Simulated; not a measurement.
### Relaxing AlP(100) slab, H on both faces (72 atoms)

The cell holds 72 atoms: 18 Al, 18 P and 36 H. Its edges and angles: a = 11.589 Å, b = 11.589 Å, c = 15.829 Å, α = 90.0°, β = 90.0°, γ = 90.0°. It derives from AlP (zinc-blende). zinc-blende AlP (a = 5.463 A), (100) slab of 4 atomic planes, 3 x 3 surface cells, H on the broken bonds of both faces, 10 A of vacuum; displaced by a Gaussian of 0.02 A; then relaxed. Regions: slab, 36 atoms (18 Al and 18 P); hydrogen, 36 atoms (36 H). Vacuum lies along c.

```
method                                           : Kohn-Sham DFT, PBE, PAW (set soft_2), plane waves
program                                          : unnamed code
settings of one run                              : cutoff 420 eV, 1×1×1 k-mesh, Fermi-Dirac occupations, smearing width 0.05 eV, threads 4, repeats 1×1×1
cost                                             : 4 runs, 2.5 min in all on 4 threads of Arm Neoverse V2, shared host (the runs of this entry)
notes                                            : One k-point samples the zone, so gaps and level spacings can miss the band edges. The program’s warnings: xc potential rough in thin density.
energy change in the relaxation                  : -160 meV/atom
r.m.s. displacement                              : 0.79 Å
largest displacement                             : 2.349 Å
free energy per atom                             : -331.3141 eV/atom
r.m.s. force component                           : 0.00961 eV/Å
spacing of highest filled and lowest empty level : 1.994 eV
wall time of the 3 DFT runs                      : 2.5 min
```

Relaxation lowers the energy by 160 meV/atom and moves atoms by 0.79 Å r.m.s.; the r.m.s. force component goes from 0.52 to 0.0096 eV/Å. By the final cutoffs 2 of 90 bonded pairs parted and 8 joined. From the first step to the last the energy fell by 11.517 eV, and the largest move was 2.35 Å (H43).

[Logs are printed without paths, hosts, clocks, repeated set-up lines and the standing remarks that a program may print on its own settings, such as how far it seeks lower states.]

[Hosts, paths, dates, database ids (printed as entryN), source tags and the programs' standing remarks are cut or masked in the printed files.]
